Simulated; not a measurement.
Records of electronic-structure calculations.

```cif
data_mo
_symmetry_space_group_name_H-M 'P 1'
_symmetry_Int_Tables_number 1
_cell_length_a 13.1200
_cell_length_b 13.1200
_cell_length_c 3.0834
_cell_angle_alpha 90.000
_cell_angle_beta 90.000
_cell_angle_gamma 90.000
_cell_volume 530.75
loop_
_atom_site_label
_atom_site_type_symbol
_atom_site_fract_x
_atom_site_fract_y
_atom_site_fract_z
_atom_site_occupancy
Mo1 Mo 0.28415 0.28415 0.00000 1
Mo2 Mo 0.25657 0.50000 0.00000 1
Mo3 Mo 0.28415 0.71585 0.00000 1
Mo4 Mo 0.50000 0.25657 0.00000 1
Mo5 Mo 0.50000 0.50000 0.00000 1
Mo6 Mo 0.50000 0.74343 0.00000 1
Mo7 Mo 0.71585 0.28415 0.00000 1
Mo8 Mo 0.74343 0.50000 0.00000 1
Mo9 Mo 0.71585 0.71585 0.00000 1
Mo10 Mo 0.38306 0.38306 0.50000 1
Mo11 Mo 0.38306 0.61694 0.50000 1
Mo12 Mo 0.61694 0.38306 0.50000 1
Mo13 Mo 0.61694 0.61694 0.50000 1
_calc_subject 'Mo wire along [100], 13 atoms a period: bands along the axis'
_calc_method 'DFT PBE, plane waves, PAW; relaxation of a wire's period; PAW set soft_1 (and 1 further level or step)'
_calc_program 'unnamed code'
_calc_settings_of_one_run 'cutoff 420 eV, 1×1×26 k-mesh, Fermi-Dirac occupations, smearing width 0.05 eV, PAW set soft 1'
_calc_cost '2 runs, 4.1 min in all on 4 threads of Arm Neoverse V1, shared host (the runs of this entry)'
_calc_notes 'Values taken over the cell’s volume include its vacuum.'
_calc_cell_length_pbe '3.083 Å'
_calc_ballistic_conductance_by_band_crossings_a_lower_bound_pbe '15 G₀'
```

[Logs are printed without paths, hosts, clocks, repeated set-up lines and the standing remarks that a program may print on its own settings, such as how far it seeks lower states.]

[Hosts, paths, dates, database ids (printed as entryN), source tags and the programs' standing remarks are cut or masked in the printed files.]
